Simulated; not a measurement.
# From PBE to G0W0: GaN (honeycomb monolayer), part 2 of 2

How far does one-shot GW move the PBE gap of GaN (honeycomb monolayer)?

PBE, then G0W0 on it, plane waves, PAW. Known limits of the many-body steps: finite bands, screening cutoff and k mesh; no spin-orbit coupling in G0W0; d shells not analysed; screening cutoff under 40 eV in some runs.

So far. Step 2 (Bands along the symmetry lines): Over mesh and path the gap is 2.186 eV, from k = (0.333, 0.333, 0.000) to k = Γ. The least direct gap found is 2.472 eV, at k = Γ. The program's warnings for this run: xc potential rough in thin density. Step 3 (G0W0 on the 6×6×1 mesh): Over all 7 irreducible mesh points the G0W0 gap is 4.096 eV, from k = (0.333, 0.333, 0.000) to k = Γ. The PBE gap of this run on the mesh is 2.185 eV.

### 4. Spin-orbit coupling in PBE

This run has two-component orbitals with spin-orbit coupling.

This step: DFT, PBE with spin-orbit coupling, plane waves, PAW; PAW set soft_1.

Contents of input.yaml:

```yaml
crystal:
  lattice:
    - [3.2065914218, 0.0, 0.0]
    - [-1.6032957109, 2.7769896309, 0.0]
    - [0.0, 0.0, 23.2]
  atoms:
    - { symbol: Ga, position: [0.3333333333, 0.6666666667, 0.5] }
    - { symbol: "N", position: [0.6666666667, 0.3333333333, 0.5] }
  periodic: [true, true, false]
kpoints:
  mp_grid: { grid: [9, 9, 1] }
  band_path:
    path: [[0.0, 0.0, 0.0], [0.5, 0.0, 0.0], [0.3333333333, 0.3333333333, 0.0]]
    npoints: 1
hamiltonian:
  xc: pbe
  pseudopotentials: { kind: paw_fr, paw: { folder: soft_1 } }
scf:
  occupations: { method: fixed }
  n_extra_bands: 8
magnetization:
  noncollinear: true
  spin_orbit: true
output:
  eigenvalues: true
```

Launch:

```
$ dft run input.yaml --threads 4 --pin off --max-ram 17510MiB --backend cpu --events-out ev --progress --plain --runs-dir out
```

Numbers of over 12 decimals in the logs are rounded to 6 here.

What it wrote:

```text
[...]
non-collinear run that drives no moment, with spin-orbit: no starting moment large enough to seed its density (crystal.atoms[].spin), no starting occupations that ask for one, no magnetisation constraint and no magnetic field, so the semilocal B_xc is pinned to zero
Crystal: 2 atoms, lattice volume = 206.588 Å³
Basis set: ecut = 420 eV, 4085 PW (Γ)
Bands: 26, of which v1, the nominal top of the filled ones, is band 18 counted from 1 (17 counted from 0)
Symmetry: 12 space group operations + 12 with time reversal
[...]
k-points: 12 of 81 (time reversal used)
Projection manifold: j_resolved (fully-relativistic pseudo-atomic orbitals)
[...]
SCF iter   1: F=—  HF=-4170.114823 eV  |F-HF|=—  |Δ(HF+E_count)|=         —  Δρ=6.18e-2  dr2=1.02e1  dr2_m=0.00e0 (ungated)  ethr=3.10e-3  |M|=0.00e0 ∫|m|=0.00e0 μB  |m|>n=0.0e0 m-floor=0.0e0 τ_xc=0.0e0  β_m=0.30  ⟨swp⟩=6.2  Hψ=1643  notcnv=0  defer=48
[...]
SCF iter   8: F=-4167.291901 eV  HF=-4167.291901 eV  |F-HF|=3.10e-8  |Δ(HF+E_count)|=   8.32e-8  Δρ=3.84e-6  dr2=3.73e-8  dr2_m=0.00e0 (ungated)  ethr=5.56e-10  |M|=0.00e0 ∫|m|=0.00e0 μB  |m|>n=0.0e0 m-floor=0.0e0 τ_xc=0.0e0  ⟨swp⟩=25.4  Hψ=2962  notcnv=0
SCF 1 converged in 8 iterations: F = -4167.291901 eV  dr2 = 3.73e-8
[...]
SCF converged after 8 iterations
Magnetization: |M| = 0.0000 μB,  M = (+0.0000, +0.0000, +0.0000) μB
Absolute magnetization: 0.0000 μB (∫|m|)
  site 0: m = (+0.0000, +0.0000, +0.0000) μB, |m| = 0.0000 μB  (R = 0.76 Å)
  site 1: m = (+0.0000, +0.0000, +0.0000) μB, |m| = 0.0000 μB  (R = 0.76 Å)
Free energy (F): -4167.291901 eV
[...]
Internal energy: -4167.291901 eV  (E = F + TS)
E sigma→0 (E₀):  -4167.291901 eV
Fermi energy:    -5.288481 eV
[...]
--- Band table (eV; the first three rows and the last of 12) ---
  k-point 0: bands = [... 14 lower, -5.5841, -5.5841, -5.5723, -5.5723, -3.1054, -3.1054, -0.5216 (-0.5253°), -0.5216 (-0.5253°), ... 4 higher]
  k-point 1: bands = [... 14 lower, -6.5837, -6.5837, -5.8240, -5.8240, -2.3937, -2.3937, -0.3555 (-0.3580°), -0.3555 (-0.3580°), ... 4 higher]
  k-point 2: bands = [... 14 lower, -7.1364, -7.1364, -6.3935, -6.3935, -1.3502, -1.3502, 0.0023 (0.0019°), 0.0023 (0.0019°), ... 4 higher]
  k-point 11: bands = [... 14 lower, -9.5803, -9.5172, -5.2956, -5.2885, -0.2103, -0.2092, 2.1256, 2.1340, ... 4 higher]
  ° read free of the cell's end (the report's vacuum.weakly_bound_levels)
```

Elapsed: 5 s, on 4 threads of Arm Neoverse V2, shared host; peak memory 0.8 GiB; 18 s of CPU time.

This step gave:

```yaml
gap: 2.183 eV
valence_top_at: K
conduction_bottom_at: Γ
least_direct_gap: 2.467 eV
cell_height: 23.2 Å
thickness_between_outer_atoms: 0 Å
ionisation_potential_top_face: 5.288 eV
electron_affinity_top_face: 3.105 eV
```

Over mesh and listed points the gap is 2.183 eV, from k = (0.333, 0.333, 0.000) to k = Γ. The least direct gap found is 2.467 eV, at k = Γ. PBE+SOC against PBE: 2.183 − 2.186 = −0.003 eV, with the same mesh, set of files (read in its fully relativistic form for the spin-orbit run) and cutoff, and both edges at the same k points. The spin-orbit run sees mesh and listed points alone, so its gap is an upper bound: the coupling can move an edge off these points, the more so as this crystal has no centre of inversion, and the change over the zone, its sign included where it is small, is not known.

### 5. Side by side

Each gap is the least one over the points named; times are wall times on shared hosts, not benchmarks. A G0W0 time includes the run's own self-consistent start. Runs with listed points see these and the mesh alone, so an edge that moves elsewhere is missed. Rows marked * are further runs, not shown as steps, whose inputs differ from the G0W0 step on the same start in the columns given; solver thresholds can differ too.

```
    level   mesh       files, cutoff  bands summed, screening                         points  gap (eV)            valence top  conduction bottom  least direct gap (eV)   time
      PBE  9×9×1  soft_1 PAW, 420 eV                        -                  mesh and path     2.186  (0.333, 0.333, 0.000)                  Γ                  2.472  1.8 s
  PBE+SOC  9×9×1  soft_1 PAW, 420 eV                        -         mesh and listed points     2.183  (0.333, 0.333, 0.000)                  Γ                  2.467    5 s
G0W0@PBE*  6×6×1  soft_1 PAW, 420 eV               110, 36 eV  all 7 irreducible mesh points     3.994  (0.333, 0.333, 0.000)                  Γ                  4.240  8.1 s
 G0W0@PBE  6×6×1  soft_1 PAW, 420 eV               254, 65 eV  all 7 irreducible mesh points     4.096  (0.333, 0.333, 0.000)                  Γ                  4.366   30 s
```

### 6. Results

| Item | Value |
| --- | --- |
| PBE gap over mesh and path | 2.186 eV, from k = (0.333, 0.333, 0.000) to k = Γ |
| G0W0@PBE gap over all 7 irreducible mesh points | 4.096 eV, from k = (0.333, 0.333, 0.000) to k = Γ |
| PBE+SOC gap over mesh and listed points | 2.183 eV |
| GW settings | 6×6×1 mesh, 245 empty bands, screening to 65 eV, PAW set soft_1 files |
| known limits | finite bands, screening cutoff and k mesh; no spin-orbit coupling in G0W0; d shells not analysed; screening cutoff under 40 eV in some runs |

In words: Over all 7 irreducible mesh points the G0W0 gap is 4.096 eV, from k = (0.333, 0.333, 0.000) to k = Γ. The PBE gap of this run on the mesh is 2.185 eV. The two states that bound the G0W0 gap lie that far apart at the start, so the correction of the gap is 4.096 − 2.185 = +1.911 eV. The valence state moves by −6.145 − (−5.287) = −0.858 eV and the conduction state by −2.049 − (−3.102) = +1.053 eV, on the run's own scale; with 110 bands the edge states move by −0.700 and +1.110 eV, so the split between the edges depends on the bands and cutoff. Both edges that PBE shows over mesh and path lie at k points where levels were corrected. Levels at other points were not corrected, so a lower G0W0 gap elsewhere in the zone is not ruled out. From 110 bands and 36 eV to 254 bands and 65 eV the gap moves by 4.096 − 3.994 = +0.102 eV; bands and screening cutoff rise together, so their parts are not told apart. Two runs can't test a law of convergence, so the limit is not known. PBE+SOC against PBE: 2.183 − 2.186 = −0.003 eV, with the same mesh, set of files (read in its fully relativistic form for the spin-orbit run) and cutoff, and both edges at the same k points. The spin-orbit run sees mesh and listed points alone, so its gap is an upper bound: the coupling can move an edge off these points, the more so as this crystal has no centre of inversion, and the change over the zone, its sign included where it is small, is not known. What spin-orbit coupling does to the G0W0 levels was not computed, so no sum with the G0W0 gap is formed. For the G0W0 step: the program marks 1 of the 28 corrected levels as in doubt (energies apart), neither edge state among them. The G0W0 runs are scalar-relativistic. One-shot GW is known to converge slowly in bands for compounds with shallow d shells. The cell holds Ga; the filling of the d shell and its place against the gap were not analysed here. No pair of G0W0 runs that differ in the mesh alone is shown (6×6×1 is a supercell whose nearest images lie 19 Å apart), so the error from the mesh is not known here. G0W0 is shown with one set of atomic data (soft_1 PAW), so the error from the files is not known here. A screening cutoff under 40 eV is crude: G0W0@PBE with 110 bands at 36 eV.

[Paths, hosts, dates, memory and timing lines, banners, echoed tables and standing remarks are left out of the program output.]

[Logs are printed without paths, hosts, clocks, repeated set-up lines and the standing remarks that a program may print on its own settings, such as how far it seeks lower states.]

[Runs of the session that timed out or met a known fault of the program may be left out.]

[Cells called generated may have been cut or substituted from an entry of the Crystallography Open Database or the Materials Project.]

[Hosts, paths, dates, database ids (printed as entryN), source tags and the programs' standing remarks are cut or masked in the printed files.]
